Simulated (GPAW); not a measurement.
# Angle-resolved view of the (110) face of zinc-blende AlAs (10-atom slab), part 3 of 3

Wanted: the bands by layer, the work function or ionisation potential, and valence spectra of the (110) face of zinc-blende AlAs (10-atom slab).

GPAW 26.7.0; DFT, PBEsol, PAW datasets of GPAW, plane waves, scalar-relativistic.

So far, gap on the k-mesh (eV): step 2 (relaxation) 0.690.

### Step 3. Layer-resolved bands, DOS and potential (continued)

Peaks of A(k,E) at the labelled points: for each region the eleven nearest the zero at most, each over 6 % of that point's highest, and the highest may be left out; weight and spread sum the levels within three half widths or 0.3 eV, so near peaks share levels. Peaks of the spectral function, the first 40 of 132 rows:

| point | weight on | E (eV) | A (1/eV) | weight near the peak | rms spread of levels (eV) |
| --- | --- | --- | --- | --- | --- |
| X | total | -2.85 | 4.027 | 2 | 0.117 |
| X | total | -2.45 | 3.851 | 1 | 0 |
| X | total | -1.97 | 6.822 | 2 | 0.01 |
| X | total | -1.37 | 7.468 | 3 | 0.067 |
| X | total | -0.91 | 4.02 | 1 | 0 |
| X | total | -0.53 | 3.634 | 1 | 0 |
| X | total | 0.69 | 3.355 | 1 | 0 |
| X | total | 1.47 | 3.402 | 1 | 0 |
| X | total | 2.37 | 6.209 | 2 | 0.03 |
| X | total | 2.79 | 4.098 | 2 | 0.126 |
| X | total | 3.03 | 3.925 | 2 | 0.126 |
| X | top | -2.87 | 1.451 | 0.712 | 0.116 |
| X | top | -2.45 | 0.499 | 0.089 | 0 |
| X | top | -1.97 | 1.661 | 0.474 | 0.01 |
| X | top | -1.37 | 3.024 | 1.167 | 0.063 |
| X | top | -0.91 | 1.85 | 0.484 | 0 |
| X | top | -0.53 | 1.507 | 0.416 | 0 |
| X | top | 0.69 | 1.231 | 0.366 | 0 |
| X | top | 1.47 | 1.487 | 0.445 | 0 |
| X | top | 2.37 | 1.671 | 0.529 | 0.03 |
| X | top | 2.79 | 1.243 | 0.713 | 0.123 |
| X | top | 3.03 | 1.572 | 0.713 | 0.123 |
| X | middle | -3.09 | 1.32 | 0.576 | 0.115 |
| X | middle | -2.85 | 1.126 | 0.576 | 0.115 |
| X | middle | -2.45 | 2.853 | 0.822 | 0 |
| X | middle | -1.97 | 3.5 | 1.052 | 0.01 |
| X | middle | -1.27 | 1.727 | 0.666 | 0.072 |
| X | middle | -0.53 | 0.62 | 0.169 | 0 |
| X | middle | 0.69 | 0.893 | 0.267 | 0 |
| X | middle | 1.47 | 0.428 | 0.11 | 0 |
| X | middle | 2.37 | 2.866 | 0.943 | 0.03 |
| X | middle | 2.79 | 1.612 | 0.573 | 0.11 |
| X | middle | 3.01 | 0.783 | 0.573 | 0.11 |
| Γ | total | -2.55 | 4.322 | 2 | 0.088 |
| Γ | total | -2.41 | 4.466 | 2 | 0.088 |
| Γ | total | -1.97 | 6.897 | 2 | 0.007 |
| Γ | total | -1.41 | 6.483 | 2 | 0.024 |
| Γ | total | -0.75 | 4.065 | 2 | 0.151 |
| Γ | total | -0.33 | 6.529 | 3 | 0.093 |
| Γ | total | -0.01 | 4.252 | 2 | 0.118 |

The planar mean, electrostatic potential oscillates, so the rows of the table below give means over windows of 1.96 Å about each position, cut where the curve ends. Its maxima inside the range that stand out by 2 % of the span (Å: eV): 8.2: -1.50, 10.1: 0.681, 12.2: 0.681, 14.1: -1.50. Its minima: 7.0: -6.26, 9.1: -10.4, 11.2: -10.1, 13.2: -10.4, 15.3: -6.26.

From the valence-band maximum. Planar mean, electrostatic potential against z; means over each step:

| z (Å) | planar mean, electrostatic potential (eV) |
| --- | --- |
| 0.98 | 5.37 |
| 2.94 | 5.37 |
| 4.90 | 5.12 |
| 6.86 | -2.57 |
| 8.82 | -5.13 |
| 10.78 | -4.10 |
| 12.74 | -4.33 |
| 14.70 | -3.89 |
| 16.66 | 3.57 |
| 18.62 | 5.36 |
| 20.58 | 5.37 |

The DOS has structure finer than the step of the table below, so its rows give means over 0.5 eV, whole bins alone (the curve runs from -12.9 to 4.7 eV). Peaks (eV: height): -10.10: 8.89, -5.00: 8.88, -1.40: 10.2, -0.40: 8.72, 3.40: 9.06, 3.90: 7.12, 4.60: 11.9.

DOS against E, zero at the valence-band maximum; means over each step:

E (eV), DOS (states/eV/cell) and a bar:
```
    -12.5        0.0 
    -12.0        0.0 
    -11.5        1.1 ####
    -11.0        2.7 ##########
    -10.5        4.9 #################
    -10.0        7.6 ###########################
     -9.5        3.7 #############
     -9.0        0.0 
     -8.5        0.0 
     -8.0        0.0 
     -7.5        0.0 
     -7.0        0.0 
     -6.5        0.0 
     -6.0        0.0 
     -5.5        1.3 ####
     -5.0        7.2 ##########################
     -4.5        4.6 ################
     -4.0        2.9 ##########
     -3.5        2.2 ########
     -3.0        4.9 #################
     -2.5        5.7 ####################
     -2.0        6.3 ######################
     -1.5        8.5 ##############################
     -1.0        8.0 ############################
     -0.5        7.3 ##########################
      0.0        1.2 ####
      0.5        0.1 
      1.0        0.4 #
      1.5        1.4 #####
      2.0        3.8 #############
      2.5        4.7 #################
      3.0        6.0 #####################
      3.5        7.0 #########################
      4.0        6.1 ######################
```

Electrostatic potential energy averaged over the atom's compensation charge by atom:

| atom | electrostatic potential energy averaged over the atom's compensation charge (eV) |
| --- | --- |
| As1 | -110 |
| Al2 | -66 |
| Al3 | -66 |
| As4 | -111 |
| Al5 | -66 |
| As6 | -111 |
| Al7 | -66 |
| As8 | -111 |
| Al9 | -66 |
| As10 | -110 |

States with weight above 0.08 nearest the zero at X of the zone, within the window kept, -5.7 to 5.1 eV (levels that the program groups as degenerate share a row):

| E (eV) | weight, total | weight, top | weight, middle |
| --- | --- | --- | --- |
| -1.99 | 1.00 | 0.22 | 0.56 |
| -1.97 | 1.00 | 0.25 | 0.49 |
| -1.43 | 1.00 | 0.41 | 0.18 |
| -1.36 | 1.00 | 0.46 | 0.07 |
| -1.27 | 1.00 | 0.29 | 0.42 |
| -0.91 | 1.00 | 0.48 | 0.03 |
| -0.54 | 1.00 | 0.41 | 0.17 |
| 0.69 | 1.00 | 0.37 | 0.27 |
| 1.47 | 1.00 | 0.45 | 0.11 |
| 2.34 | 1.00 | 0.29 | 0.41 |

States with weight above 0.08 nearest the zero at Γ of the zone, within the window kept, -5.7 to 5.1 eV (levels that the program groups as degenerate share a row):

| E (eV) | weight, total | weight, top | weight, middle |
| --- | --- | --- | --- |
| -1.97 | 1.00 | 0.24 | 0.51 |
| -1.44 | 1.00 | 0.44 | 0.13 |
| -1.40 | 1.00 | 0.40 | 0.20 |
| -0.77 | 1.00 | 0.34 | 0.33 |
| -0.46 | 1.00 | 0.36 | 0.28 |
| -0.34 | 1.00 | 0.34 | 0.32 |
| -0.23 | 1.00 | 0.43 | 0.14 |
| 0.00 | 1.00 | 0.29 | 0.43 |
| 1.51 | 1.00 | 0.30 | 0.39 |
| 1.93 | 1.00 | 0.39 | 0.22 |

States with weight above 0.08 nearest the zero at Y of the zone, within the window kept, -5.7 to 5.1 eV (levels that the program groups as degenerate share a row):

| E (eV) | weight, total | weight, top | weight, middle |
| --- | --- | --- | --- |
| -1.44 | 1.00 | 0.24 | 0.51 |
| -1.25 | 1.00 | 0.21 | 0.58 |
| -1.20 | 1.00 | 0.35 | 0.29 |
| -1.14 | 1.00 | 0.28 | 0.45 |
| -1.00 | 1.00 | 0.39 | 0.22 |
| -0.98 | 1.00 | 0.43 | 0.14 |
| -0.78 | 1.00 | 0.44 | 0.12 |
| -0.70 | 1.00 | 0.37 | 0.26 |
| -0.55 | 1.00 | 0.39 | 0.21 |
| -0.51 | 1.00 | 0.28 | 0.43 |

States with weight above 0.08 nearest the zero at S of the zone, within the window kept, -5.7 to 5.1 eV (levels that the program groups as degenerate share a row):

| E (eV) | weight, total | weight, top | weight, middle |
| --- | --- | --- | --- |
| -2.51 | 1.00 | 0.36 | 0.27 |
| -2.12 | 1.00 | 0.27 | 0.47 |
| -1.65 | 1.00 | 0.32 | 0.36 |
| -1.53 | 1.00 | 0.45 | 0.11 |
| -1.50 | 1.00 | 0.31 | 0.38 |
| -1.07 | 1.00 | 0.43 | 0.13 |
| -0.48 | 1.00 | 0.36 | 0.28 |
| -0.42 | 1.00 | 0.39 | 0.21 |
| 1.64 | 1.00 | 0.40 | 0.21 |
| 2.48 | 1.00 | 0.43 | 0.14 |

The largest force component on a free atom is 0.018 eV/Å, so the atoms are at rest for these settings too.

### Step 4. Outcome

```yaml
ionisation_potential: 5.37 eV
electron_affinity_kohn_sham: 4.68 eV
states_held_at_the_top: -0.91 eV at X (48 % on each face)
```

In words: The valence top of the (110) face of zinc-blende AlAs (10-atom slab) lies 5.37 eV below the vacuum and the lowest empty level 4.68 eV. The gap on the path is indirect, from Γ to X. 1 level of weight over 0.3 between −3.0 and 3.0 eV at the labelled points keeps to the outer layers (over 36 % in the top region, under 6 % in the middle), as surface states do; it lies at -0.91 eV (X). The slab's own atoms span 8.5 Å, so bulk bands appear as a few quantum-well levels, and states of the two faces can mix. The affinity uses the Kohn–Sham gap, which is too small, so the true affinity is lower and the true ionisation potential usually higher.

What the underlying runs cost (GPAW, PBEsol, AlAs, 10 atoms, cutoff 420 eV), all on 4 MPI ranks of Arm Neoverse V2, shared host:

| run | k-mesh | wall time |
| --- | --- | --- |
| relaxation | 6×4×1 | 7.1 min |
| SCF and bands | 8×6×1 | 4.4 min |

[Logs are printed without paths, hosts, clocks, repeated set-up lines and the standing remarks that a program may print on its own settings, such as how far it seeks lower states.]

[Hosts, paths, dates, database ids (printed as entryN), source tags and the programs' standing remarks are cut or masked in the printed files.]

[Maps of the electrostatic potential energy from the unnamed code leave out the sawtooth potential of an applied field or a dipole correction, so their vacuum need not be flat; work functions include it.]
